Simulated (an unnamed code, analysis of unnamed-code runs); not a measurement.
Entries from a set of simulations; values are calculated unless marked as measured.

## Core levels around vanadium_Li in LiCl (Fm-3m)

The cell holds 64 atoms: 31 Li, 32 Cl and 1 V. Its edges and angles: a = 9.929 Å, b = 9.929 Å, c = 9.929 Å, α = 90.0°, β = 90.0°, γ = 90.0°. It derives from LiCl (space group Fm-3m). Nearest the centre at fractional (0.500, 0.500, 0.500): V57 at 0.01 Å, Cl46 at 2.36 Å, Cl53 at 2.36 Å, Cl31 at 2.36 Å, Cl63 at 2.36 Å, Cl61 at 2.37 Å, Cl62 at 2.37 Å, Li34 at 3.65 Å. The cell carries charge +3.

- method: plane-wave PAW DFT, LDA+U; single point of a charged defect supercell with a full core hole on one atom (and 1 further level or step)
- program: the unnamed code and analysis of the unnamed code runs 0.2.0
- settings of one run: cutoff 420 eV, 1×1×1 k-mesh, smearing width 0.01 eV, host energy dense -624.738 eV/atom, host miss at planned k 0.0112287 eV/atom, planned k 1x1x1 Gamma-centred, hole atom 6, distance 7.431 Å, cell from the host's, relaxed in a run of its own, Hubbard terms V d U_eff 4 eV
- cost: 6 runs, 8.5 min in all on 4 threads of Arm Neoverse V2, shared host (the runs of this entry)
- notes: The cell carries charge +3 in a uniform background. The run is spin-polarised, with a total moment of 2.00 μB a cell (absolute 2.41). One k-point samples the zone, so gaps and level spacings can miss the band edges. The program’s warnings: stability check not made. Limits: sampling at the zone centre alone can move energies of charged and open-shell states by tenths of an eV or more in cells of this size; the impurity’s levels and spin depend on the U chosen (V d 4.0 eV).
- shift of Cl 2p on Cl46, 2.4 Å from the centre: +0.66 eV
- shift of Cl 2p on Cl8, 4.2 Å from the centre: +0.01 eV
- shift of Cl 2p on Cl7, 7.4 Å from the centre: -0.00 eV

The largest shift is +0.66 eV, on Cl46: a higher binding energy, as for an atom that has lost valence charge or screens less. Total-energy differences hold the final-state screening. The far atom is only some ångströms off, so it stands for the bulk roughly; holes see their images.

[Hosts, paths, dates, database ids (printed as entryN), source tags and the programs' standing remarks are cut or masked in the printed files.]
